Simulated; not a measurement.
# Simulated STM of Pt(110)-(2x1)-S added row

Aim: Tersoff-Hamann images and vacuum spectra of Pt(110)-(2x1)-S added row.

Program: an electronic-structure code. Level of theory: plane-wave DFT, LDA, built-in PAW, in the first sound run; inputs show where later runs differ. Results are calculated unless marked as measured.

### 1. Set-up

The cell holds 10 atoms: 9 Pt and 1 S. Cell: a = 3.920 Å, b = 5.544 Å, c = 23.444 Å, α = 90.0°, β = 90.0°, γ = 90.0°. Vacuum lies along c.

### 2. Relaxation

The structure is relaxed first, because levels and dipoles at a surface follow the positions of the outer atoms.

File input.yaml:

```yaml
crystal:
  lattice:
    - [3.92, 0.0, 0.0]
    - [0.0, 5.5437171645, 0.0]
    - [0.0, 0.0, 23.4437171645]
  atoms:
    - { symbol: Pt, position: [0.0, 0.0, 0.3625704892] }
    - { symbol: Pt, position: [0.0, 0.5, 0.3625704892] }
    - { symbol: Pt, position: [0.5, 0.25, 0.4216877905] }
    - { symbol: Pt, position: [0.5, 0.75, 0.4216877905] }
    - { symbol: Pt, position: [0.0, 0.0, 0.4808050918] }
    - { symbol: Pt, position: [0.0, 0.5, 0.4808050918] }
    - { symbol: Pt, position: [0.5, 0.25, 0.539922393] }
    - { symbol: Pt, position: [0.5, 0.75, 0.539922393] }
    - { symbol: Pt, position: [0.0, 0.0, 0.5990396943] }
    - { symbol: S, position: [0.5, 0.0, 0.6374295108] }
kpoints:
  mp_grid: { grid: [7, 5, 1] }
hamiltonian:
  xc: lda
scf:
  occupations: { method: fermi_dirac, width: 0.1 }
  convergence: { dr2_threshold: 1.0e-08 }
efield:
  axis: 3
  dipole_correction: true
  ramp_position: 0.97
  ramp_width: 0.06
relax:
  f_tol: 0.015
  max_steps: 90
  constraints: [{ sites: [0, 1, 2, 3] }]
output:
  write_potential: true
  write_density: true
  volumetric_format: npy
```

Launch:

```console
$ dft run input.yaml --threads 4 --pin off --max-ram 6144MiB --backend cpu --events-out ev --progress --plain --runs-dir out
```

Numbers of over 12 decimals in the logs are rounded to 6 here.

Log:

```text
Engine: dft, x86_64-unknown-linux-gnu
Pseudopotentials: kind: paw
Pseudopotential: Pt, paw, valence charge 18, recommended cutoff 420 eV (normal), Pt.paw
Pseudopotential: S, paw, valence charge 6, recommended cutoff 420 eV (normal), S.paw
Functional definition: SPW92
  exchange = slater_x
  correlation = pw_c
Crystal: 10 atoms, lattice volume = 509.464 Å³
Basis set: ecut = 420 eV, 9973 PW (Γ)
Bands: 101, of which v1, the nominal top of the filled ones, is band 84 counted from 1 (83 counted from 0)
Symmetry: 4 space group operations
Space group: Pmm2 (ITA 25), of the structure as read, at distance tolerance 8.0e-5 Å
k-points: 12 of 35
Non-local potential: Pt, projectors of the file, l = 0: 3, l = 1: 2, l = 2: 2, l = 3: 1
Non-local potential: S, projectors of the file, l = 0: 2, l = 1: 2, l = 2: 2
PAW form: soft (Blöchl's): semilocal exchange-correlation on the pseudo side does not see the compensation charge
PAW frozen core: Pt, regenerated for the run's functional, and the local potential with it (the file was generated under x = pbe(κ = 0.804, μ = 0.219515), c = pbe(β = 0.066725))
PAW frozen core: S, regenerated for the run's functional, and the local potential with it (the file was generated under x = pbe(κ = 0.804, μ = 0.219515), c = pbe(β = 0.066725))
PAW one-centre angular grid: Pt, 590 points (default); XC on 64 Gauss nodes
PAW one-centre angular grid: S, 110 points (default); XC on 64 Gauss nodes
Initial density: superposition of atomic densities (neutral atoms: chi_scale 0, normalization atom), corrected by the library's trained network
Initial wavefunctions: pseudopotential atomic-orbital guess
Functional: x = slater, c = lda
SCF iter   1: F=—  HF=-111069.488418 eV  |F-HF|=—  |Δ(HF+E_count)|=         —  Δρ=1.53e-2  dr2=1.64e1  ethr=1.77e-3  p=-0.036 e·Å  D=-1.29e-2 V/Å  ΔV_dip=0.30 eV  dr2_dipole=5.83e0  V_vac-E_F(+/−)=5.54/5.24 eV  ⟨swp⟩=7.8  Hψ=5495  notcnv=0  defer=26
efield: sawtooth ramp at fractional position 0.9700 (set: `efield.ramp_position`, or a place that a band, a saddle search or an elastic batch's reference lends), width 0.0600; the density the first Hamiltonian is built on has a dipole p = -0.036 e·Å; the dipole correction subtracts the counter field D = -1.29e-2 V/Å, which shifts the + side's vacuum level by +0.30 eV against the − side's; the planar-averaged density in the ramp window peaks in size at 4.6e-6 e/Å³
preconditioner: auto → LDOS  [metal: Δε(μ)=0.007 eV  Ē_g=7.189 eV  σ=0.100 eV  W_gap=0.02  n_scr=106 (ndim 8)  ℏωp=16.1 eV  f_vac=0.629  D(μ)=14.61/eV (n_scr^D=110)  β→1.0]
SCF iter   2: F=—  HF=-111069.154313 eV  |F-HF|=—  |Δ(HF+E_count)|=   3.34e-1  Δρ=4.82e-3  dr2=1.40e-1  ethr=1.77e-3  p=0.047 e·Å  D=1.65e-2 V/Å  ΔV_dip=-0.39 eV  dr2_dipole=4.98e-3  V_vac-E_F(+/−)=5.25/5.63 eV  ⟨swp⟩=2.2  Hψ=1459  notcnv=0  defer=55
SCF iter   3: F=—  HF=-111069.156238 eV  |F-HF|=—  |Δ(HF+E_count)|=   1.92e-3  Δρ=2.69e-3  dr2=6.95e-2  ethr=8.36e-5  p=0.050 e·Å  D=1.77e-2 V/Å  ΔV_dip=-0.42 eV  dr2_dipole=2.35e-3  V_vac-E_F(+/−)=5.22/5.63 eV  ⟨swp⟩=3.0  Hψ=2798  notcnv=0  defer=55
SCF iter   4: F=—  HF=-111069.144654 eV  |F-HF|=—  |Δ(HF+E_count)|=   1.16e-2  Δρ=8.59e-4  dr2=9.83e-3  ethr=4.14e-5  p=0.052 e·Å  D=1.86e-2 V/Å  ΔV_dip=-0.44 eV  dr2_dipole=1.41e-4  V_vac-E_F(+/−)=5.24/5.67 eV  ⟨swp⟩=2.1  Hψ=1769  notcnv=0  defer=55
SCF iter   5: F=—  HF=-111069.144390 eV  |F-HF|=—  |Δ(HF+E_count)|=   2.65e-4  Δρ=3.88e-4  dr2=2.60e-3  ethr=5.85e-6  p=0.053 e·Å  D=1.90e-2 V/Å  ΔV_dip=-0.45 eV  dr2_dipole=9.15e-6  V_vac-E_F(+/−)=5.25/5.69 eV  ⟨swp⟩=2.0  Hψ=1778  notcnv=0  defer=55
SCF iter   6: F=—  HF=-111069.144064 eV  |F-HF|=—  |Δ(HF+E_count)|=   3.26e-4  Δρ=1.51e-4  dr2=2.20e-4  ethr=1.55e-6  p=0.054 e·Å  D=1.91e-2 V/Å  ΔV_dip=-0.45 eV  dr2_dipole=3.64e-7  V_vac-E_F(+/−)=5.25/5.70 eV  ⟨swp⟩=2.0  Hψ=1812  notcnv=0  defer=55
SCF iter   7: F=—  HF=-111069.144104 eV  |F-HF|=—  |Δ(HF+E_count)|=   3.99e-5  Δρ=6.40e-5  dr2=5.04e-5  ethr=1.31e-7  p=0.054 e·Å  D=1.92e-2 V/Å  ΔV_dip=-0.45 eV  dr2_dipole=3.19e-6  V_vac-E_F(+/−)=5.26/5.71 eV  ⟨swp⟩=2.0  Hψ=1756  notcnv=0  defer=55
SCF iter   8: F=—  HF=-111069.144129 eV  |F-HF|=—  |Δ(HF+E_count)|=   2.57e-5  Δρ=3.12e-5  dr2=1.46e-5  ethr=3.00e-8  p=0.054 e·Å  D=1.92e-2 V/Å  ΔV_dip=-0.45 eV  dr2_dipole=5.99e-8  V_vac-E_F(+/−)=5.26/5.71 eV  ⟨swp⟩=1.0  Hψ=1157  notcnv=0  defer=55
SCF iter   9: F=—  HF=-111069.143371 eV  |F-HF|=—  |Δ(HF+E_count)|=   7.59e-4  Δρ=1.09e-5  dr2=1.43e-6  ethr=8.68e-9  p=0.054 e·Å  D=1.92e-2 V/Å  ΔV_dip=-0.45 eV  dr2_dipole=3.96e-10  V_vac-E_F(+/−)=5.26/5.71 eV  ⟨swp⟩=1.1  Hψ=1218  notcnv=0  defer=55
SCF iter  10: F=—  HF=-111069.143373 eV  |F-HF|=—  |Δ(HF+E_count)|=   2.04e-6  Δρ=3.23e-6  dr2=1.02e-7  ethr=8.50e-10  p=0.054 e·Å  D=1.92e-2 V/Å  ΔV_dip=-0.45 eV  dr2_dipole=3.16e-10  V_vac-E_F(+/−)=5.26/5.71 eV  ⟨swp⟩=2.1  Hψ=1528  notcnv=0  defer=55
SCF iter  11: F=—  HF=-111069.143373 eV  |F-HF|=—  |Δ(HF+E_count)|=   4.82e-7  Δρ=1.28e-6  dr2=2.07e-8  ethr=6.08e-11  p=0.054 e·Å  D=1.92e-2 V/Å  ΔV_dip=-0.45 eV  dr2_dipole=1.78e-9  V_vac-E_F(+/−)=5.26/5.71 eV  ⟨swp⟩=2.2  Hψ=1865  notcnv=0  defer=52
SCF iter  12: F=-111069.143373 eV  HF=-111069.143373 eV  |F-HF|=2.55e-9  |Δ(HF+E_count)|=   3.91e-9  Δρ=7.25e-7  dr2=5.03e-9  ethr=5.95e-12  p=0.054 e·Å  D=1.92e-2 V/Å  ΔV_dip=-0.45 eV  dr2_dipole=2.70e-12  V_vac-E_F(+/−)=5.26/5.71 eV  ⟨swp⟩=9.3  Hψ=8133  notcnv=0
SCF 1 converged in 12 iterations: F = -111069.143373 eV  dr2 = 5.03e-9
  greatest PAW one-centre occupation: 1.000 electrons in one spin orbital (limit 2), on the Pt atom at site 8 (counted from 0), in its partial waves of l = 0
relax step   1: F+E_penalty+E_count = -111069.14337305 eV  Δ(F+E_penalty+E_count) = +0.000e0 eV  max|allowed force component| = 1.568e0 eV/Å  Δτ_max = 0.0000 Å  (12 SCF iters, accepted)
Initial density: handed on by an earlier stage of this run
Initial wavefunctions: those handed on with the density
iter 1 solved again at ethr=2.88e-4 eV; its pass at ethr=3.10e-3 eV (dr2=4.83e-1 eV) is discarded
SCF iter   1: F=—  HF=-111069.469677 eV  |F-HF|=—  |Δ(HF+E_count)|=         —  Δρ=9.16e-3  dr2=4.60e-1  ethr=2.88e-4  p=0.054 e·Å  D=1.92e-2 V/Å  ΔV_dip=-0.45 eV  dr2_dipole=7.38e-2  V_vac-E_F(+/−)=5.23/5.68 eV  ⟨swp⟩=1.8  Hψ=4850  notcnv=0  defer=45
[...]
SCF iter   9: F=—  HF=-111069.454457 eV  |F-HF|=—  |Δ(HF+E_count)|=   4.59e-7  Δρ=2.71e-6  dr2=9.20e-8  ethr=2.37e-10  p=0.060 e·Å  D=2.14e-2 V/Å  ΔV_dip=-0.50 eV  dr2_dipole=2.48e-10  V_vac-E_F(+/−)=5.14/5.64 eV  ⟨swp⟩=2.1  Hψ=1657  notcnv=0  defer=51
SCF iter  10: F=—  HF=-111069.454457 eV  |F-HF|=—  |Δ(HF+E_count)|=   1.87e-8  Δρ=1.25e-6  dr2=2.27e-8  ethr=5.48e-11  p=0.060 e·Å  D=2.14e-2 V/Å  ΔV_dip=-0.50 eV  dr2_dipole=2.98e-10  V_vac-E_F(+/−)=5.14/5.64 eV  ⟨swp⟩=2.1  Hψ=1544  notcnv=0  defer=51
SCF iter  11: F=-111069.454457 eV  HF=-111069.454457 eV  |F-HF|=3.10e-9  |Δ(HF+E_count)|=   5.18e-9  Δρ=5.07e-7  dr2=3.31e-9  ethr=5.95e-12  p=0.060 e·Å  D=2.14e-2 V/Å  ΔV_dip=-0.50 eV  dr2_dipole=1.30e-10  V_vac-E_F(+/−)=5.14/5.64 eV  ⟨swp⟩=9.1  Hψ=8092  notcnv=0
SCF 3 converged in 11 iterations: F = -111069.454457 eV  dr2 = 3.31e-9
relax step   3: F+E_penalty+E_count = -111069.45445663 eV  Δ(F+E_penalty+E_count) = -4.128e-2 eV  max|allowed force component| = 1.515e-1 eV/Å  Δτ_max = 0.1084 Å  (11 SCF iters, accepted)
[...]
relax step   4: F+E_penalty+E_count = -111069.45835971 eV  Δ(F+E_penalty+E_count) = -3.903e-3 eV  max|allowed force component| = 4.666e-2 eV/Å  Δτ_max = 0.0266 Å  (10 SCF iters, accepted)
[...]
relax step   5: F+E_penalty+E_count = -111069.45866039 eV  Δ(F+E_penalty+E_count) = -3.007e-4 eV  max|allowed force component| = 1.573e-2 eV/Å  Δτ_max = 0.0062 Å  (8 SCF iters, accepted)
SCF iter   1: F=—  HF=-111069.459457 eV  |F-HF|=—  |Δ(HF+E_count)|=         —  Δρ=8.99e-5  dr2=1.40e-5  ethr=3.51e-7  p=0.064 e·Å  D=2.26e-2 V/Å  ΔV_dip=-0.53 eV  dr2_dipole=3.66e-7  V_vac-E_F(+/−)=5.10/5.63 eV  ⟨swp⟩=2.0  Hψ=2090  notcnv=0  defer=51
efield: sawtooth ramp at fractional position 0.9700 (set: `efield.ramp_position`, or a place that a band, a saddle search or an elastic batch's reference lends), width 0.0600; the density the first Hamiltonian is built on has a dipole p = 0.064 e·Å; the dipole correction subtracts the counter field D = 2.26e-2 V/Å, which shifts the + side's vacuum level by -0.53 eV against the − side's; the planar-averaged density in the ramp window peaks in size at 2.2e-6 e/Å³
preconditioner: auto → LDOS  [metal: Δε(μ)=0.015 eV  Ē_g=7.327 eV  σ=0.100 eV  W_gap=0.04  n_scr=106 (ndim 8)  ℏωp=16.1 eV  f_vac=0.636  D(μ)=15.22/eV (n_scr^D=114)  β→1.0]
SCF iter   2: F=—  HF=-111069.458682 eV  |F-HF|=—  |Δ(HF+E_count)|=   7.74e-4  Δρ=3.00e-5  dr2=7.81e-6  ethr=8.33e-9  p=0.064 e·Å  D=2.27e-2 V/Å  ΔV_dip=-0.53 eV  dr2_dipole=5.99e-7  V_vac-E_F(+/−)=5.10/5.63 eV  ⟨swp⟩=3.0  Hψ=2851  notcnv=0  defer=51
SCF iter   3: F=—  HF=-111069.458681 eV  |F-HF|=—  |Δ(HF+E_count)|=   1.62e-6  Δρ=9.93e-6  dr2=9.50e-7  ethr=4.65e-9  p=0.064 e·Å  D=2.26e-2 V/Å  ΔV_dip=-0.53 eV  dr2_dipole=2.05e-8  V_vac-E_F(+/−)=5.10/5.63 eV  ⟨swp⟩=2.0  Hψ=1912  notcnv=0  defer=51
SCF iter   4: F=—  HF=-111069.458681 eV  |F-HF|=—  |Δ(HF+E_count)|=   1.55e-7  Δρ=2.72e-6  dr2=7.24e-8  ethr=5.66e-10  p=0.064 e·Å  D=2.26e-2 V/Å  ΔV_dip=-0.53 eV  dr2_dipole=1.10e-9  V_vac-E_F(+/−)=5.10/5.63 eV  ⟨swp⟩=2.7  Hψ=2044  notcnv=0  defer=51
SCF iter   5: F=—  HF=-111069.458681 eV  |F-HF|=—  |Δ(HF+E_count)|=   3.49e-9  Δρ=1.26e-6  dr2=1.86e-8  ethr=4.31e-11  p=0.064 e·Å  D=2.26e-2 V/Å  ΔV_dip=-0.53 eV  dr2_dipole=6.39e-11  V_vac-E_F(+/−)=5.10/5.63 eV  ⟨swp⟩=2.8  Hψ=2105  notcnv=0  defer=51
SCF iter   6: F=-111069.458681 eV  HF=-111069.458681 eV  |F-HF|=2.63e-9  |Δ(HF+E_count)|=   5.78e-9  Δρ=6.81e-7  dr2=5.32e-9  ethr=5.95e-12  p=0.064 e·Å  D=2.26e-2 V/Å  ΔV_dip=-0.53 eV  dr2_dipole=5.34e-11  V_vac-E_F(+/−)=5.10/5.63 eV  ⟨swp⟩=9.0  Hψ=7990  notcnv=0
SCF 6 converged in 6 iterations: F = -111069.458681 eV  dr2 = 5.32e-9
relax step   6: F+E_penalty+E_count = -111069.45868068 eV  Δ(F+E_penalty+E_count) = -2.029e-5 eV  max|allowed force component| = 5.088e-4 eV/Å  Δτ_max = 0.0013 Å  (6 SCF iters, accepted)
NSCF: frozen V_eff on 12 k-points
the band table was solved once a step of the walk had ended and its energy, with any forces and stress, was formed, with the checks that follow a solve (6247 applications of the Hamiltonian). They found nothing against the state; the energy, forces and stress were not computed again (output.eigenvalues in the input reference)
WARN: The output density's exchange-correlation potential varies sharply where the density is thin. Do not read a vacuum level from v_tot or v_xc, or from such a field of the output density. On a cell that repeats whose density bears no net charge and no dipole along the vacuum's axis use v_es (v_loc + v_h of the components); under efield.dipole_correction with no amplitude use v_es + v_field, which holds any externa [...]
SCF converged after 6 iterations
Free energy (F): -111069.458681 eV
Harris-Foulkes:  -111069.458681 eV  (|F-HF|=2.63e-9)
Internal energy: -111068.972027 eV  (E = F + TS)
E sigma→0 (E₀):  -111069.215354 eV
Entropy (-TS):   -0.486654 eV (-48.665 meV/atom)
Fermi energy:    2.630125 eV
Dipole field:    D = 0.022650 V/Å  (p = 0.063770 e·Å, saw-weighted, corrected)
Work function:   Φ+ = 5.1003 eV   Φ− = 5.6313 eV
Levels:          The Fermi level and band energies are counted from a zero that moves with the ramp; work functions are not
--- Per-component energies (eV) ---
  E_band       = -4517.463732
  E_kinetic    = 5849.214309
  E_local      = -252430.530203  (includes V_loc(G=0)·N_el)
  E_nonlocal   = 1895.937640
  E_hartree    = 122815.454214
  E_xc         = -2432.443044
  E_vxc        = -2802.854757  (∫ρ·V_xc dr)
  E_paw        = -83169.637529  (= ΣΔE_a)
  E_vpaw       = -2662.662387  (= ΣTr[D̂ρ^β])
  E_aug_tail   = 0.001557  (compensation charges beyond the density's cutoff)
  E_efield     = 0.000722  (sawtooth field / dipole correction)
  E_vefield    = 2.516514  (∫n·V_field dr)
  E_ewald      = 96398.702285
  E_core_change = 4.328023  (= ΣΔE_core)
  E_smearing   = -0.486654  (= −TS)
  E_closure    = -0.000000  (closes the sum)
  Σ components = -111069.458681   (vs F -111069.458681, Δ=0.00e0)
--- Forces (eV/Å), atoms counted from 1 ---
  atom   1  Pt     0.00000000    -0.00000000     0.67359642
  atom   2  Pt     0.00000000    -0.00000000     1.22062319
  atom   3  Pt    -0.00000000     0.46088384    -0.94727534
  atom   4  Pt     0.00000000    -0.46088384    -0.94727534
  atom   5  Pt    -0.00000000     0.00000000     0.00014158
  atom   6  Pt    -0.00000000     0.00000000     0.00004262
  atom   7  Pt     0.00000000    -0.00050877     0.00007398
  atom   8  Pt    -0.00000000     0.00050877     0.00007398
  atom   9  Pt    -0.00000000     0.00000000    -0.00022612
  atom  10  S      0.00000000    -0.00000000    -0.00005680
  max |Σ_I F_I| component: 2.82e-4 eV/Å
--- Band table (eV; the first three rows and the last of 12) ---
  k-point 0: bands = [... 80 lower, 2.4720, 2.5745, 2.7063, 2.9473, 2.9514, 3.0823, 3.8165, 3.9722, ... 13 higher]
  k-point 1: bands = [... 80 lower, 2.3541, 2.5051, 2.5315, 2.7083, 2.7601, 2.9692, 3.0951, 3.2615, ... 13 higher]
  k-point 2: bands = [... 80 lower, 2.0036, 2.1342, 2.2048, 2.5680, 2.6447, 2.7775, 3.0610, 3.3480, ... 13 higher]
  k-point 11: bands = [... 80 lower, 1.8091, 1.9956, 2.1053, 2.2455, 2.4355, 2.8083, 2.9677, 3.5010, ... 13 higher]
--- Relaxed structure (6 steps of the walk, 6 accepted, 0 SCFs on fresh bases) ---
  F+E_penalty+E_count = -111069.45868068 eV   max|allowed force component| = 5.088e-4 eV/Å
  atoms:
    - { symbol: Pt, position: [0.0, 0.0, 0.3625704892] }
    - { symbol: Pt, position: [0.0, 0.500000, 0.3625704892] }
    - { symbol: Pt, position: [0.5, 0.250000, 0.4216877905] }
    - { symbol: Pt, position: [0.5, 0.75, 0.4216877905] }
    - { symbol: Pt, position: [0, 0, 0.474629] }
    - { symbol: Pt, position: [0, 0.500000, 0.484164] }
    - { symbol: Pt, position: [0.5, 0.261876, 0.540330] }
    - { symbol: Pt, position: [0.5, 0.738124, 0.540330] }
    - { symbol: Pt, position: [0, 0, 0.586084] }
    - { symbol: S, position: [0.5, 0, 0.628415] }
```

Elapsed: 66 s, on 4 threads of Intel Xeon Platinum 8488C (Sapphire Rapids), shared host; peak memory 1.5 GiB; 4.1 min of CPU time.

Relaxation path:

```csv
step,energy less that of the first step (eV),largest force component (eV/Å)
1,0.0000,1.5676
2,-0.2698,0.5204
3,-0.3111,0.1515
4,-0.3150,0.0467
5,-0.3153,0.0157
6,-0.3153,0.0005
```

Forces are held to the 4 operations that the run works with; a distortion that breaks them can't arise in this run.

The atoms that moved most (Å):

```csv
atom,dx,dy,dz,length
Pt9,0.000,0.000,-0.304,0.304
S10,0.000,0.000,-0.211,0.211
Pt5,0.000,0.000,-0.145,0.145
Pt6,0.000,0.000,0.079,0.079
Pt7,0.000,0.066,0.010,0.067
Pt8,0.000,-0.066,0.010,0.067
```

This step gave:

| Item | Value |
| --- | --- |
| energy at zero smearing | -111069.2154 eV |
| work function, upper face | 5.100 eV |
| work function, lower face | 5.631 eV |
| dipole along the normal | 0.06377 e·Å |
| step between the vacuum levels | -0.5310 eV |

The relaxation took 6 steps and lowered the energy by 0.32 eV; the largest force on the free atoms ends at 5.1e-4 eV/Å.

The work function of the upper face is 5.10 eV.

[end of part 1 of 3]

[Logs are printed without paths, hosts, clocks, repeated set-up lines and the standing remarks that a program may print on its own settings, such as how far it seeks lower states.]

[Hosts, paths, dates, database ids (printed as entryN), source tags and the programs' standing remarks are cut or masked in the printed files.]
